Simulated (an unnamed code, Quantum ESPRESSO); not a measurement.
# NaLaTe2 (invented, started as CuAu-ordered zincblende): band edges in two programs, part 2 of 4

How far can the band-edge numbers of NaLaTe2 (invented, started as CuAu-ordered zincblende) be trusted? Compute them twice, with different programs.

Quantum ESPRESSO 7.5 and the unnamed code; DFT PBEsol, scalar-relativistic, plane waves, GBRV ultrasoft pseudopotentials (the session's first sound run).

So far, gap on the ground-state mesh (eV): step 2 (ground state, Quantum ESPRESSO) 2.18.

## 3. Bands over the whole zone, Quantum ESPRESSO

A mesh of 12×12×8 points at fixed density shows where the extrema lie and feeds the interpolation.

File nscf.in:

```
 &control
  verbosity = 'high'
    calculation='nscf',
    prefix='x',
    outdir='./tmp',
    pseudo_dir='./pseudo',
 /
 &system
  nbnd = 26
    ibrav=0,
    nat=4,
    ntyp=3,
    ecutwfc=45.0,
    ecutrho=270.0,
    occupations='fixed',
 /
 &electrons
  diago_full_acc = .true.
  diago_thr_init = 1.0d-9
    conv_thr=1.0d-12,
    mixing_beta=0.7,
    electron_maxstep=100,
 /
ATOMIC_SPECIES
 Na     22.9898  Na.upf
 La    138.9055  La.upf
 Te    127.6000  Te.upf
CELL_PARAMETERS angstrom
     4.990929719    0.000000000    0.000000000
     0.000000000    4.990929719    0.000000000
     0.000000000    0.000000000    7.228454921
ATOMIC_POSITIONS crystal
 Na     0.000000000   0.000000000   0.000000000
 La     0.500000000   0.500000000   0.500000000
 Te     0.000000000   0.500000000   0.253769319
 Te     0.500000000   0.000000000   0.746230681
K_POINTS automatic
 12 12 8 0 0 0
```

Started as:

```
OMP_NUM_THREADS=1 mpirun -n 4 pw.x -nk 4 -in nscf.in > nscf.out
```

What it wrote:

```text
[banner, memory and clock lines left out]
Program PWSCF v.7.5

     Atomic positions and unit cell read from directory:
     ./tmp/x.save/

     Message from routine setup:
     using ibrav=0 with symmetry is DISCOURAGED, use correct ibrav instead

     G-vector sticks info

     bravais-lattice index     =            0
     lattice parameter (alat)  =       9.4315  a.u.
     unit-cell volume          =    1215.0803 (a.u.)^3
     number of atoms/cell      =            4
     number of atomic types    =            3
     number of electrons       =        32.00
     number of Kohn-Sham states=           26
     kinetic-energy cutoff     =      45.0000  Ry
     charge density cutoff     =     270.0000  Ry
     Exchange-correlation= SLA  PW   PSX  PSC
                           (   1   4  10   8   0   0   0)

     celldm(1)=   9.431490  celldm(2)=   0.000000  celldm(3)=   0.000000
     celldm(4)=   0.000000  celldm(5)=   0.000000  celldm(6)=   0.000000

     crystal axes: (cart. coord. in units of alat)
               a(1) = (   1.000000   0.000000   0.000000 )
               a(2) = (   0.000000   1.000000   0.000000 )
               a(3) = (   0.000000   0.000000   1.448318 )

     reciprocal axes: (cart. coord. in units 2 pi/alat)
               b(1) = (  1.000000  0.000000  0.000000 )
               b(2) = (  0.000000  1.000000  0.000000 )
               b(3) = (  0.000000  0.000000  0.690456 )

     PseudoPot. # 1 for Na read from file:
     ./pseudo/Na.upf
     Pseudo is Ultrasoft, Zval =  9.0
     Using radial grid of  819 points,  5 beta functions with:
                l(1) =   0
                l(2) =   0
                l(3) =   1
                l(4) =   1
                l(5) =   2
     Q(r) pseudized with  8 coefficients,  rinner =    1.250   1.250   1.250
                                                       1.250   1.250

     PseudoPot. # 2 for La read from file:
     ./pseudo/La.upf
     Pseudo is Ultrasoft + core correction, Zval = 11.0
     Using radial grid of  995 points,  8 beta functions with:
                l(1) =   0
                l(2) =   0
                l(3) =   1
                l(4) =   1
                l(5) =   2
                l(6) =   2
                l(7) =   3
                l(8) =   3
     Q(r) pseudized with  8 coefficients,  rinner =    1.700   1.700   1.700
                                                       1.700   1.700   1.700
                                                       1.700

     PseudoPot. # 3 for Te read from file:
     ./pseudo/Te.upf
     Pseudo is Ultrasoft + core correction, Zval =  6.0
     Using radial grid of  891 points,  5 beta functions with:
                l(1) =   0
                l(2) =   0
                l(3) =   1
                l(4) =   1
                l(5) =   2
     Q(r) pseudized with  6 coefficients,  rinner =    1.800   1.800   1.800
                                                       1.800   1.800

     atomic species   valence    mass     pseudopotential
     Na                9.00    22.98980     Na( 1.00)
     La               11.00   138.90550     La( 1.00)
     Te                6.00   127.60000     Te( 1.00)

      8 Sym. Ops. (no inversion) found

   Cartesian axes

     site n.     atom                  positions (alat units)
         1        Na     tau(   1) = (   0.0000000   0.0000000   0.0000000  )
         2        La     tau(   2) = (   0.5000000   0.5000000   0.7241592  )
         3        Te     tau(   3) = (   0.0000000   0.5000000   0.3675388  )
         4        Te     tau(   4) = (   0.5000000   0.0000000   1.0807796  )

   Crystallographic axes

     site n.     atom                  positions (cryst. coord.)
         1        Na     tau(   1) = (  0.0000000  0.0000000  0.0000000  )
         2        La     tau(   2) = (  0.5000000  0.5000000  0.5000000  )
         3        Te     tau(   3) = (  0.0000000  0.5000000  0.2537693  )
         4        Te     tau(   4) = (  0.5000000  0.0000000  0.7462307  )

     number of k points=   140
                       cart. coord. in units 2pi/alat
        k(    1) = (   0.0000000   0.0000000   0.0000000), wk =   0.0017361
        k(    2) = (   0.0000000   0.0000000   0.0863070), wk =   0.0034722
        k(    3) = (   0.0000000   0.0000000   0.1726140), wk =   0.0034722
        k(    4) = (   0.0000000   0.0000000   0.2589210), wk =   0.0034722
        k(    5) = (   0.0000000   0.0000000  -0.3452280), wk =   0.0017361
        k(    6) = (   0.0000000   0.0833333   0.0000000), wk =   0.0069444
        [...]

                       cryst. coord.
        k(    1) = (   0.0000000   0.0000000   0.0000000), wk =   0.0017361
        k(    2) = (   0.0000000   0.0000000   0.1250000), wk =   0.0034722
        k(    3) = (   0.0000000   0.0000000   0.2500000), wk =   0.0034722
        k(    4) = (   0.0000000   0.0000000   0.3750000), wk =   0.0034722
        k(    5) = (   0.0000000   0.0000000  -0.5000000), wk =   0.0017361
        k(    6) = (   0.0000000   0.0833333   0.0000000), wk =   0.0069444
        [...]

     Dense  grid:    91059 G-vectors     FFT dimensions: (  50,  50,  72)

     Smooth grid:    49603 G-vectors     FFT dimensions: (  45,  45,  60)

     The potential is recalculated from file :
     ./tmp/x.save/charge-density

     negative rho (up, down):  5.522E-02 0.000E+00
     Starting wfcs are   33 randomized atomic wfcs

     Band Structure Calculation
     Davidson diagonalization with overlap

     Computing kpt #:     1  of    35 on this pool

     Computing kpt #:     2  of    35 on this pool

     Computing kpt #:     3  of    35 on this pool

     Computing kpt #:     4  of    35 on this pool

     Computing kpt #:     5  of    35 on this pool

     Computing kpt #:     6  of    35 on this pool

     Computing kpt #:     7  of    35 on this pool

     Computing kpt #:     8  of    35 on this pool

     Computing kpt #:     9  of    35 on this pool

     Computing kpt #:    10  of    35 on this pool

     Computing kpt #:    11  of    35 on this pool

     Computing kpt #:    12  of    35 on this pool

     Computing kpt #:    13  of    35 on this pool

     Computing kpt #:    14  of    35 on this pool

     Computing kpt #:    15  of    35 on this pool

     Computing kpt #:    16  of    35 on this pool

[...]
Computing kpt #:    28  of    35 on this pool

     Computing kpt #:    29  of    35 on this pool

     Computing kpt #:    30  of    35 on this pool

     Computing kpt #:    31  of    35 on this pool

     Computing kpt #:    32  of    35 on this pool

     Computing kpt #:    33  of    35 on this pool

     Computing kpt #:    34  of    35 on this pool

     Computing kpt #:    35  of    35 on this pool

     ethr =  1.00E-09,  avg # of iterations = 38.3

     End of band structure calculation

          k = 0.0000 0.0000 0.0000 (  6169 PWs)   bands (ev):

   -48.1524 -29.6344 -20.2434 -20.2434 -20.2368 -13.3938 -13.2755 -13.2755
    -6.8331  -6.4093   0.8042   1.5652   1.5652   1.6797   2.3755   2.3755
     4.7072   5.1856   5.3234   5.3715   5.3715   5.4447   5.4447   5.4569
     5.7548   5.7836

          k = 0.0000 0.0000 0.0863 (  6173 PWs)   bands (ev):

   -48.1524 -29.6344 -20.2434 -20.2434 -20.2368 -13.3940 -13.2755 -13.2755
    -6.8203  -6.4225   0.8165   1.5482   1.5482   1.6352   2.3999   2.3999
     4.7656   5.1757   5.3231   5.3706   5.3706   5.4117   5.4448   5.4448
     5.7562   5.8689

          k = 0.0000 0.0000 0.1726 (  6177 PWs)   bands (ev):

   -48.1524 -29.6344 -20.2434 -20.2434 -20.2368 -13.3944 -13.2755 -13.2755
    -6.7853  -6.4587   0.8523   1.5105   1.5105   1.5254   2.4558   2.4558
     4.8972   5.1725   5.3225   5.3538   5.3683   5.3683   5.4450   5.4450
     5.7598   6.0159

          k = 0.0000 0.0000 0.2589 (  6197 PWs)   bands (ev):

   -48.1524 -29.6344 -20.2434 -20.2434 -20.2368 -13.3948 -13.2755 -13.2755
    -6.7399  -6.5052   0.9021   1.4061   1.4766   1.4766   2.5081   2.5081
     5.0136   5.1998   5.3005   5.3218   5.3658   5.3658   5.4453   5.4453
     5.7633   6.2262

     [... levels at further points cut ...]
          k =-0.5000-0.5000-0.3452 (  6208 PWs)   bands (ev):

   -48.1524 -29.6296 -20.2446 -20.2446 -20.2363 -13.3883 -13.3883 -13.3353
    -6.3995  -6.3995   1.1154   1.1905   1.5049   1.7253   2.0881   2.0881
     4.9775   4.9775   5.2590   5.2823   5.2823   5.3470   5.4161   5.4161
     5.4231   6.0946

     highest occupied, lowest unoccupied level (ev):     2.5291    4.7072

     XML data file, pseudopotentials, collected wavefunctions
```

Hardware: 4 MPI ranks of Arm Neoverse V2, shared host.

Numbers from this step:

| Quantity | Value |
| --- | --- |
| gap on the band mesh | 2.178 eV |

[end of part 2 of 4]

[Launcher and loader lines and one remark on files are left out of these logs.]

[Logs are printed without paths, hosts, clocks, repeated set-up lines and the standing remarks that a program may print on its own settings, such as how far it seeks lower states.]

[Hosts, paths, dates, database ids (printed as entryN), source tags and the programs' standing remarks are cut or masked in the printed files.]
